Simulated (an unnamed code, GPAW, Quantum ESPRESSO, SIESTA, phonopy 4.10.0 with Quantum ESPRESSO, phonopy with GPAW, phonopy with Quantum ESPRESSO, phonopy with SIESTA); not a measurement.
# Li3HSe (Pm-3m): modes at Γ in several programs

Is this structure of Li3HSe (Pm-3m) stable at the zone centre, and do the programs agree?

Method: DFT LDA, scalar-relativistic, plane waves, JTH PAW pseudopotentials (first level), in Quantum ESPRESSO 7.5.

### Step 1. The starting structure

It takes space group Pm-3m (No. 221, cubic). Conventional cell: a = 5.206 Å, b = 5.206 Å, c = 5.206 Å, α = 90.00°, β = 90.00°, γ = 90.00°. Nearest to H lie 12 Li at 3.68 Å. Nearest to Se lie 6 Li at 2.60 Å. Nearest to Li lie 2 Se at 2.60 Å. Farther neighbours and most contacts between anions are not listed.

### Step 2. A probe with smearing

A cheap run with smearing and empty bands tells whether the crystal has a gap, which sets the smearing width and the k meshes later on.

This step: DFT LDA, scalar-relativistic, plane waves, PAW; PAW set soft_1 (unnamed code).

File input.yaml:

```yaml
crystal:
  lattice:
    - [5.206, 0.0, 0.0]
    - [0.0, 5.206, 0.0]
    - [0.0, 0.0, 5.206]
  atoms:
    - { symbol: H, position: [0.0, 0.0, 0.0] }
    - { symbol: Se, position: [0.5, 0.5, 0.5] }
    - { symbol: Li, position: [0.5, 0.5, 0.0] }
    - { symbol: Li, position: [0.5, 0.0, 0.5] }
    - { symbol: Li, position: [0.0, 0.5, 0.5] }
kpoints:
  mp_grid: { grid: [4, 4, 4] }
hamiltonian:
  xc: lda
  pseudopotentials: { kind: paw, paw: { folder: soft_1 }, xc_functional: pbe }
scf:
  occupations: { method: gaussian, width: 0.1 }
output:
  forces: true
  stress: true
  eigenvalues: true
```

Command:

```bash
$ dft run input.yaml --threads 4 --pin off --max-ram 9216MiB --backend cpu --events-out ev --progress --plain --runs-dir out
```

Numbers of over 12 decimals in the logs are rounded to 6 here.

The program printed:

```text
Engine: dft, aarch64-unknown-linux-gnu
Pseudopotentials: kind: paw
Pseudopotential: H, paw, valence charge 1, recommended cutoff 420 eV (normal), soft_1/H.paw
Pseudopotential: Se, paw, valence charge 16, recommended cutoff 420 eV (normal), soft_1/Se.paw
Pseudopotential: Li, paw, valence charge 3, recommended cutoff 420 eV (normal), soft_1/Li.paw
Functional definition: SPW92
  exchange = slater_x
  correlation = pw_c
Crystal: 5 atoms, lattice volume = 141.095 Å³
Basis set: ecut = 420 eV, 2777 PW (Γ)
Bands: 18, of which v1, the nominal top of the filled ones, is band 13 counted from 1 (12 counted from 0)
Symmetry: 48 space group operations
Space group: Pm-3m (ITA 221), of the structure as read, at distance tolerance 5.2e-5 Å
k-points: 10 of 64
Non-local potential: H, projectors of the file, l = 0: 2, l = 1: 1
Non-local potential: Se, projectors of the file, l = 0: 2, l = 1: 2, l = 2: 3, l = 3: 1
[...]
--- Forces (eV/Å), atoms counted from 1 ---
  atom   1  H     -0.00000000    -0.00000000     0.00000000
  atom   2  Se    -0.00000000    -0.00000000     0.00000000
  atom   3  Li     0.00000000    -0.00000000    -0.00000000
  atom   4  Li     0.00000000    -0.00000000     0.00000000
  atom   5  Li     0.00000000     0.00000000     0.00000000
  max |Σ_I F_I| component: 1.28e-29 eV/Å
--- Stress (GPa, compression-positive) ---
       -4.186069      -0.000000       0.000000
        0.000000      -4.186069       0.000000
        0.000000       0.000000      -4.186069
  P = ⅓ Tr σ = -4.1861 GPa (-41.861 kbar)
--- Band table (eV; the first three rows and the last of 10) ---
  k-point 0: bands = [... 9 lower, -2.6536, -2.6536, -2.6536, -1.2803, 2.9159, 3.9687, 3.9687, 4.9882, ... 1 higher]
  k-point 1: bands = [... 9 lower, -2.8693, -2.6043, -2.6043, -0.8041, 2.3054, 4.0004, 4.1916, 4.4580, ... 1 higher]
  k-point 2: bands = [... 9 lower, -3.0213, -2.5527, -2.5527, -0.2746, 1.5902, 3.9714, 3.9714, 4.6577, ... 1 higher]
  k-point 9: bands = [... 9 lower, -2.5248, -2.5248, -2.5248, -0.2332, 1.7231, 1.7231, 1.7231, 5.9300, ... 1 higher]
[key lines of the parts left out:]
SCF converged after 8 iterations
Free energy (F): -6005.655712 eV
Fermi energy:    0.675522 eV
```

It took 1 s on 4 threads of Arm Neoverse V2, shared host; peak memory 0.35 GiB.

Worked out from the results:

- pressure: -4.186 GPa
- gap on the k-mesh: 1.823 eV
- volume per atom: 28.22 Å³

A gap of 1.8 eV opens on this mesh, so the crystal is taken as an insulator; the start stands at -4.2 GPa.

### Step 3. The level's own cell, Quantum ESPRESSO LDA

A level has its own equilibrium cell, which is sought here; levels that aren't relaxed below take the first one's cell. Plane waves with JTH PAW potentials: the basis doesn't move with the atoms and converges with the cutoff.

This step: DFT LDA, scalar-relativistic, plane waves, JTH PAW pseudopotentials (Quantum ESPRESSO 7.5).

File relax.py:

```python
import os
import numpy as np
from ase.io import read, write
from ase.calculators.espresso import Espresso, EspressoProfile
from ase.constraints import FixSymmetry
from ase.optimize import BFGS
from ase.filters import FrechetCellFilter

def calculator(label):
    return Espresso(profile=EspressoProfile(command='mpirun -n 4 pw.x -nk 4', pseudo_dir=os.path.abspath('pseudo')), directory=label,
                    pseudopotentials={'H': 'H.upf', 'Se': 'Se.upf', 'Li': 'Li.upf'}, kpts=(6, 6, 6),
                    input_data=dict(ecutwfc=68.0, ecutrho=340.0, occupations='smearing', smearing='gaussian', degauss=0.002, conv_thr=1e-10,
                                    mixing_beta=0.7, electron_maxstep=200, tprnfor=True, tstress=True, disk_io='none'))

atoms = read('POSCAR')
atoms.set_constraint(FixSymmetry(atoms, symprec=1e-3))
atoms.calc = calculator('relax')
opt = BFGS(FrechetCellFilter(atoms), trajectory='relax.traj')
if not opt.run(fmax=0.002, steps=80):
    raise RuntimeError('relaxation not converged')
print('cell', atoms.cell.cellpar().round(4), 'volume per atom', round(atoms.get_volume() / len(atoms), 4))
```

File POSCAR:

```
H  Se Li
 1.0000000000000000
     5.2060000000000004    0.0000000000000000    0.0000000000000000
     0.0000000000000000    5.2060000000000004    0.0000000000000000
     0.0000000000000000    0.0000000000000000    5.2060000000000004
 H   Se  Li 
   1   1   3
Direct
  0.0000000000000000  0.0000000000000000  0.0000000000000000
  0.5000000000000000  0.5000000000000000  0.5000000000000000
  0.5000000000000000  0.5000000000000000  0.0000000000000000
  0.5000000000000000  0.0000000000000000  0.5000000000000000
  0.0000000000000000  0.5000000000000000  0.5000000000000000
```

Command:

```bash
$ python relax.py
```

The program printed:

```text
[clock times left out]
Step          Energy          fmax
BFGS:    0    -3110.828441        0.730649
BFGS:    1    -3110.851148        0.720191
BFGS:    2    -3111.217170        0.490865
BFGS:    3    -3111.427336        0.198914
BFGS:    4    -3111.460584        0.041732
BFGS:    5    -3111.461981        0.002631
BFGS:    6    -3111.461986        0.000038
cell [ 4.6876  4.6876  4.6876 90.     90.     90.    ] volume per atom 20.6005
```

Relaxation path:

```csv
step,energy less that of the first step (eV),volume (Å³)
1,0.0000,141.10
2,-0.0227,140.21
3,-0.3887,124.36
4,-0.5989,110.30
5,-0.6321,101.64
6,-0.6335,103.09
7,-0.6335,103.00
```

```csv
"conventional cell, symmetrised",before,after,change
a (Å),5.206,4.688,-10.0 %
b (Å),5.206,4.688,-10.0 %
c (Å),5.206,4.688,-10.0 %
volume (Å³/atom),28.22,20.60,-27.0 %
```

Final coordinates:

```cif
data_structure
_symmetry_space_group_name_H-M 'P 1'
_symmetry_Int_Tables_number 1
_cell_length_a 4.6876
_cell_length_b 4.6876
_cell_length_c 4.6876
_cell_angle_alpha 90.000
_cell_angle_beta 90.000
_cell_angle_gamma 90.000
_cell_volume 103.00
loop_
_atom_site_label
_atom_site_type_symbol
_atom_site_fract_x
_atom_site_fract_y
_atom_site_fract_z
_atom_site_occupancy
H1 H 0.00000 0.00000 0.00000 1
Se2 Se 0.50000 0.50000 0.50000 1
Li3 Li 0.50000 0.50000 0.00000 1
Li4 Li 0.50000 0.00000 0.50000 1
Li5 Li 0.00000 0.50000 0.50000 1
```

Numbers from this step:

```yaml
volume_per_atom: 20.60 Å³
```

The cutoff is raised for this step, since the stress converges more slowly than the forces and a low one would shrink the cell.

### Step 4. Forces on displaced atoms, Quantum ESPRESSO LDA (own cell)

At the zone centre all cells move alike, so single atoms of the unit cell are moved, by 0.01 Å along the few directions that symmetry leaves unlike.

File forces.py:

```python
import os
import numpy as np
from ase.io import read, write
from ase.calculators.espresso import Espresso, EspressoProfile
from glob import glob

def calculator(label):
    return Espresso(profile=EspressoProfile(command='mpirun -n 4 pw.x -nk 4', pseudo_dir=os.path.abspath('pseudo')), directory=label,
                    pseudopotentials={'H': 'H.upf', 'Se': 'Se.upf', 'Li': 'Li.upf'}, kpts=(6, 6, 6),
                    input_data=dict(ecutwfc=50.0, ecutrho=250.0, occupations='smearing', smearing='gaussian', degauss=0.002, conv_thr=1e-10,
                                    mixing_beta=0.7, electron_maxstep=200, tprnfor=True, tstress=False, disk_io='none'))

forces = []
for name in sorted(glob('POSCAR-*')):
    atoms = read(name, format='vasp')
    atoms.calc = calculator(name.replace('POSCAR', 'disp'))
    forces.append(atoms.get_forces())
    print(name, 'energy', round(atoms.get_potential_energy(), 6), 'eV  largest force', round(float(abs(forces[-1]).max()), 5), 'eV/A', flush=True)
np.save('forces.npy', np.array(forces))
```

File POSCAR:

```
H  Se Li
 1.0000000000000000
     4.6875827999999995    0.0000000000000000    0.0000000000000000
     0.0000000000000000    4.6875827999999995    0.0000000000000000
     0.0000000000000000    0.0000000000000000    4.6875827999999995
 H   Se  Li 
   1   1   3
Direct
  0.0000000000000000  0.0000000000000000  0.0000000000000000
  0.5000000000000000  0.5000000000000000  0.5000000000000000
  0.5000000000000000  0.5000000000000000  0.0000000000000000
  0.5000000000000000  0.0000000000000000  0.5000000000000000
  0.0000000000000000  0.5000000000000000  0.5000000000000000
```

File displace.py:

```python
import phonopy
from phonopy.interface.calculator import read_crystal_structure, write_supercells_with_displacements

cell, info = read_crystal_structure('POSCAR', interface_mode='vasp')
ph = phonopy.Phonopy(cell, supercell_matrix=[1, 1, 1], primitive_matrix='P')
ph.generate_displacements(distance=0.01)
write_supercells_with_displacements('vasp', ph.supercell, ph.supercells_with_displacements)
ph.save('phonopy_disp.yaml')
print(len(ph.supercells_with_displacements), 'displaced supercells of', len(ph.supercell), 'atoms')
```

Command:

```bash
$ python displace.py
$ python forces.py
```

The program printed:

```text
POSCAR-001 energy -3111.448989 eV  largest force 0.0075 eV/A
POSCAR-002 energy -3111.448605 eV  largest force 0.07369 eV/A
POSCAR-003 energy -3111.448795 eV  largest force 0.05409 eV/A
```

The largest force components lie between 0.0075 and 0.074 eV/Å. The forces are taken at 50 Ry, well under the cutoff of the relaxation, so they carry a larger basis error.

### Step 5. From forces to phonons, Quantum ESPRESSO LDA (own cell)

Forces over shifts give the constants, symmetry fills in the rest, and the drift of the forces is removed so that the acoustic modes vanish at Γ.

File phonons.py:

```python
import numpy as np
import phonopy

ph = phonopy.load('phonopy_disp.yaml', produce_fc=False, is_nac=False)
f = np.load('forces.npy')
ph.forces = f - f.mean(axis=1, keepdims=True)
ph.produce_force_constants()
ph.symmetrize_force_constants()
ph.run_qpoints([[0, 0, 0]])
print('THz', np.round(ph.qpoints.frequencies[0], 3))
ph.set_irreps([0, 0, 0], degeneracy_tolerance=0.05)
ph.show_irreps()
```

Command:

```bash
$ python phonons.py
```

The program printed:

```text
THz [-11.553 -11.553 -11.553  -4.261  -4.261  -4.261  -0.     -0.     -0.
   6.649   6.649   6.649  17.031  17.031  17.031]

-------------------------------
  Irreducible representations
-------------------------------
q-point: [0. 0. 0.]
Point group: m-3m
Point group at q-point: m-3m

Original rotation matrices:

     1         2         3         4         5         6
 --------  --------  --------  --------  --------  --------
  1  0  0  -1  0  0   0 -1  0   0  1  0  -1  0  0   1  0  0
  0  1  0   0 -1  0   1  0  0  -1  0  0   0 -1  0   0  1  0
  0  0  1   0  0 -1   0  0  1   0  0 -1   0  0  1   0  0 -1

     7         8         9        10        11        12
 --------  --------  --------  --------  --------  --------
  0  1  0   0 -1  0   1  0  0  -1  0  0   0 -1  0   0  1  0
 -1  0  0   1  0  0   0 -1  0   0  1  0  -1  0  0   1  0  0
  0  0  1   0  0 -1   0  0 -1   0  0  1   0  0 -1   0  0  1

    13        14        15        16        17        18
 --------  --------  --------  --------  --------  --------
 -1  0  0   1  0  0   0  1  0   0 -1  0   0  0  1   0  0 -1
  0  1  0   0 -1  0   1  0  0  -1  0  0   1  0  0  -1  0  0
  0  0 -1   0  0  1   0  0 -1   0  0  1   0  1  0   0 -1  0

    19        20        21        22        23        24
 --------  --------  --------  --------  --------  --------
  0  0  1   0  0 -1   0  0  1   0  0 -1   0  0  1   0  0 -1
  0 -1  0   0  1  0  -1  0  0   1  0  0   0  1  0   0 -1  0
  1  0  0  -1  0  0   0 -1  0   0  1  0  -1  0  0   1  0  0

    25        26        27        28        29        30
 --------  --------  --------  --------  --------  --------
  0  0 -1   0  0  1   0  0 -1   0  0  1   0  0 -1   0  0  1
  1  0  0  -1  0  0   0 -1  0   0  1  0  -1  0  0   1  0  0
  0 -1  0   0  1  0  -1  0  0   1  0  0   0  1  0   0 -1  0

    31        32        33        34        35        36
 --------  --------  --------  --------  --------  --------
  0  0 -1   0  0  1   0  1  0   0 -1  0   1  0  0  -1  0  0
[...]
37        38        39        40        41        42
 --------  --------  --------  --------  --------  --------
[...]
43        44        45        46        47        48
 --------  --------  --------  --------  --------  --------
[...]
Transformation matrix:

 1.000  0.000  0.000
 0.000  1.000  0.000
 0.000  0.000  1.000

Rotation matrices after transformation matrix:

     E         i        C4        S4       C4^2       sgh
 --------  --------  --------  --------  --------  --------
[...]
C4        S4       C4^2       sgh       C2        sgd
 --------  --------  --------  --------  --------  --------
[...]
C4^2       sgh       C2        sgd       C3        S6
 --------  --------  --------  --------  --------  --------
[...]
C2        sgd       C3        S6        C4        S4
 --------  --------  --------  --------  --------  --------
[...]
C3        S6        C2        sgd       C3        S6
 --------  --------  --------  --------  --------  --------
[...]
C4        S4        C3        S6        C4        S4
 --------  --------  --------  --------  --------  --------
[...]
0  1  0   0 -1  0   0  0  1   0  0 -1   0  0  1   0  0 -1
  1  0  0  -1  0  0   1  0  0  -1  0  0   0 -1  0   0  1  0

    C3        S6        C2        sgd       C3        S6
 --------  --------  --------  --------  --------  --------
  0 -1  0   0  1  0  -1  0  0   1  0  0   0 -1  0   0  1  0
  0  0  1   0  0 -1   0  0  1   0  0 -1   0  0 -1   0  0  1
 -1  0  0   1  0  0   0  1  0   0 -1  0   1  0  0  -1  0  0

    C2        sgd       C3        S6        C4        S4
 --------  --------  --------  --------  --------  --------
 -1  0  0   1  0  0   0  1  0   0 -1  0   1  0  0  -1  0  0
  0  0 -1   0  0  1   0  0 -1   0  0  1   0  0 -1   0  0  1
  0 -1  0   0  1  0  -1  0  0   1  0  0   0  1  0   0 -1  0

Character table:

  1 ( -11.553): T1u
    ( 3,   0.0) ( 3, 180.0) ( 1,   0.0) ( 1, 180.0) ( 1, 180.0) ( 1,   0.0)
    ( 1,   0.0) ( 1, 180.0) ( 1, 180.0) ( 1,   0.0) ( 1, 180.0) ( 1,   0.0)
    ( 1, 180.0) ( 1,   0.0) ( 1, 180.0) ( 1,   0.0) ( 0,   0.0) ( 0,   0.0)
    ( 1, 180.0) ( 1,   0.0) ( 0,   0.0) ( 0,   0.0) ( 1,   0.0) ( 1, 180.0)
    ( 0,   0.0) ( 0,   0.0) ( 1, 180.0) ( 1,   0.0) ( 0,   0.0) ( 0,   0.0)
    ( 1,   0.0) ( 1, 180.0) ( 0,   0.0) ( 0,   0.0) ( 1,   0.0) ( 1, 180.0)
    ( 0,   0.0) ( 0,   0.0) ( 1, 180.0) ( 1,   0.0) ( 0,   0.0) ( 0,   0.0)
    ( 1, 180.0) ( 1,   0.0) ( 0,   0.0) ( 0,   0.0) ( 1,   0.0) ( 1, 180.0)

  4 (  -4.261): T2u
    ( 3,   0.0) ( 3, 180.0) ( 1, 180.0) ( 1,   0.0) ( 1, 180.0) ( 1,   0.0)
    ( 1, 180.0) ( 1,   0.0) ( 1, 180.0) ( 1,   0.0) ( 1,   0.0) ( 1, 180.0)
    ( 1, 180.0) ( 1,   0.0) ( 1,   0.0) ( 1, 180.0) ( 0,   0.0) ( 0,   0.0)
    ( 1,   0.0) ( 1, 180.0) ( 0,   0.0) ( 0,   0.0) ( 1, 180.0) ( 1,   0.0)
    ( 0,   0.0) ( 0,   0.0) ( 1,   0.0) ( 1, 180.0) ( 0,   0.0) ( 0,   0.0)
    ( 1, 180.0) ( 1,   0.0) ( 0,   0.0) ( 0,   0.0) ( 1, 180.0) ( 1,   0.0)
    ( 0,   0.0) ( 0,   0.0) ( 1,   0.0) ( 1, 180.0) ( 0,   0.0) ( 0,   0.0)
    ( 1,   0.0) ( 1, 180.0) ( 0,   0.0) ( 0,   0.0) ( 1, 180.0) ( 1,   0.0)

  7 (  -0.000): T1u
[...]
10 (   6.649): T1u
[...]
13 (  17.031): T1u
    ( 3,   0.0) ( 3, 180.0) ( 1,   0.0) ( 1, 180.0) ( 1, 180.0) ( 1,   0.0)
    ( 1,   0.0) ( 1, 180.0) ( 1, 180.0) ( 1,   0.0) ( 1, 180.0) ( 1,   0.0)
    ( 1, 180.0) ( 1,   0.0) ( 1, 180.0) ( 1,   0.0) ( 0,   0.0) ( 0,   0.0)
    ( 1, 180.0) ( 1,   0.0) ( 0,   0.0) ( 0,   0.0) ( 1,   0.0) ( 1, 180.0)
    ( 0,   0.0) ( 0,   0.0) ( 1, 180.0) ( 1,   0.0) ( 0,   0.0) ( 0,   0.0)
    ( 1,   0.0) ( 1, 180.0) ( 0,   0.0) ( 0,   0.0) ( 1,   0.0) ( 1, 180.0)
    ( 0,   0.0) ( 0,   0.0) ( 1, 180.0) ( 1,   0.0) ( 0,   0.0) ( 0,   0.0)
    ( 1, 180.0) ( 1,   0.0) ( 0,   0.0) ( 0,   0.0) ( 1,   0.0) ( 1, 180.0)
```

Worked out from the results:

- highest optical zone-centre mode (no LO-TO term): 568.1 cm⁻¹
- lowest optical zone-centre mode: -385.4 cm⁻¹

No LO-TO term; unit eigenvectors of the mass-weighted matrix. The modes at Γ (shares of kinetic energy by element, %) (negative means imaginary):

```
mode  frequency (cm⁻¹)  symmetry  H %  Se %  Li %
   1            -385.4       T1u   67     2    31
   2            -385.4       T1u   67     2    31
   3            -385.4       T1u   67     2    31
   4            -142.1       T2u    0     0   100
   5            -142.1       T2u    0     0   100
   6            -142.1       T2u    0     0   100
   7               0.0       T1u    1    78    21
   8               0.0       T1u    1    78    21
   9               0.0       T1u    1    78    21
  10             221.8       T1u   32    13    55
  11             221.8       T1u   32    13    55
  12             221.8       T1u   32    13    55
  13             568.1       T1u    0     7    93
  14             568.1       T1u    0     7    93
  15             568.1       T1u    0     7    93
```

Displacements in mode 3 (-385.4 cm⁻¹), the largest set to 1:
```
H1   1.00  0.11 -0.04
Se2  0.02  0.00  0.00
Li3 -0.18 -0.02  0.00
Li4 -0.18  0.00  0.01
Li5  0.02 -0.02  0.01
```

Displacements in mode 14 (568.1 cm⁻¹), the largest set to 1:
```
H1   0.00  0.02 -0.10
Se2  0.00  0.01 -0.08
Li3  0.00  0.01  1.00
Li4  0.00 -0.17 -0.04
Li5  0.00  0.01 -0.04
```

The lowest optical mode at Γ is imaginary, 385i cm⁻¹.

### Step 6. Relaxing the cell, GPAW LDA

A level has its own equilibrium cell, which is sought here; levels that aren't relaxed below take the first one's cell. Plane waves don't move with the atoms and converge with the cutoff; the PAW setups add fixed atomic parts.

This step: DFT LDA, scalar-relativistic, plane waves, GPAW PAW setups (GPAW 26.7.0).

File relax.py:

```python
import os
import numpy as np
from ase.io import read, write
from gpaw import GPAW, PW, FermiDirac
from ase.constraints import FixSymmetry
from ase.optimize import BFGS
from ase.filters import FrechetCellFilter

def calculator(label):
    return GPAW(mode=PW(850), xc='LDA', kpts={'size': (6, 6, 6), 'gamma': True}, occupations=FermiDirac(0.01),
                convergence={'forces': 1e-4, 'density': 1e-7}, maxiter=200, txt=label + '.txt')

atoms = read('POSCAR')
atoms.set_constraint(FixSymmetry(atoms, symprec=1e-3))
atoms.calc = calculator('relax')
opt = BFGS(FrechetCellFilter(atoms), trajectory='relax.traj')
if not opt.run(fmax=0.002, steps=80):
    raise RuntimeError('relaxation not converged')
print('cell', atoms.cell.cellpar().round(4), 'volume per atom', round(atoms.get_volume() / len(atoms), 4))
```

POSCAR is that of step 4.

Command:

```bash
$ mpirun -n 4 gpaw python relax.py
```

The program printed:

```text
[clock times left out]
Step          Energy          fmax
BFGS:    0      -16.192085        0.032381
BFGS:    1      -16.192129        0.031494
BFGS:    2      -16.192931        0.000330
cell [ 4.7034  4.7034  4.7034 90.     90.     90.    ] volume per atom 20.8103
cell [ 4.7034  4.7034  4.7034 90.     90.     90.    ] volume per atom 20.8103
cell [ 4.7034  4.7034  4.7034 90.     90.     90.    ] volume per atom 20.8103
cell [ 4.7034  4.7034  4.7034 90.     90.     90.    ] volume per atom 20.8103
```

The steps of the relaxation:

```
step  energy less that of the first step (eV)  volume (Å³)
   1                                   0.0000       103.00
   2                                   0.0000       103.03
   3                                  -0.0008       104.05
```

| conventional cell, symmetrised | before | after | change |
| --- | --- | --- | --- |
| a (Å) | 4.688 | 4.703 | +0.3 % |
| b (Å) | 4.688 | 4.703 | +0.3 % |
| c (Å) | 4.688 | 4.703 | +0.3 % |
| volume (Å³/atom) | 20.60 | 20.81 | +1.0 % |

The relaxed structure:

```cif
data_structure
_symmetry_space_group_name_H-M 'P 1'
_symmetry_Int_Tables_number 1
_cell_length_a 4.7034
_cell_length_b 4.7034
_cell_length_c 4.7034
_cell_angle_alpha 90.000
_cell_angle_beta 90.000
_cell_angle_gamma 90.000
_cell_volume 104.05
loop_
_atom_site_label
_atom_site_type_symbol
_atom_site_fract_x
_atom_site_fract_y
_atom_site_fract_z
_atom_site_occupancy
H1 H 0.00000 0.00000 0.00000 1
Se2 Se 0.50000 0.50000 0.50000 1
Li3 Li 0.50000 0.50000 0.00000 1
Li4 Li 0.50000 0.00000 0.50000 1
Li5 Li 0.00000 0.50000 0.50000 1
```

Worked out from the results:

- volume per atom: 20.81 Å³

Its volume is 1.0 % above that of the first level. The cutoff is raised for this step, since the stress converges more slowly than the forces and a low one would shrink the cell.

(Continued in part 2 of 3.)

[Host names and launcher messages were left out of these logs when they were recorded.]

[Logs are printed without paths, hosts, clocks, repeated set-up lines and the standing remarks that a program may print on its own settings, such as how far it seeks lower states.]

[Hosts, paths, dates, database ids (printed as entryN), source tags and the programs' standing remarks are cut or masked in the printed files.]
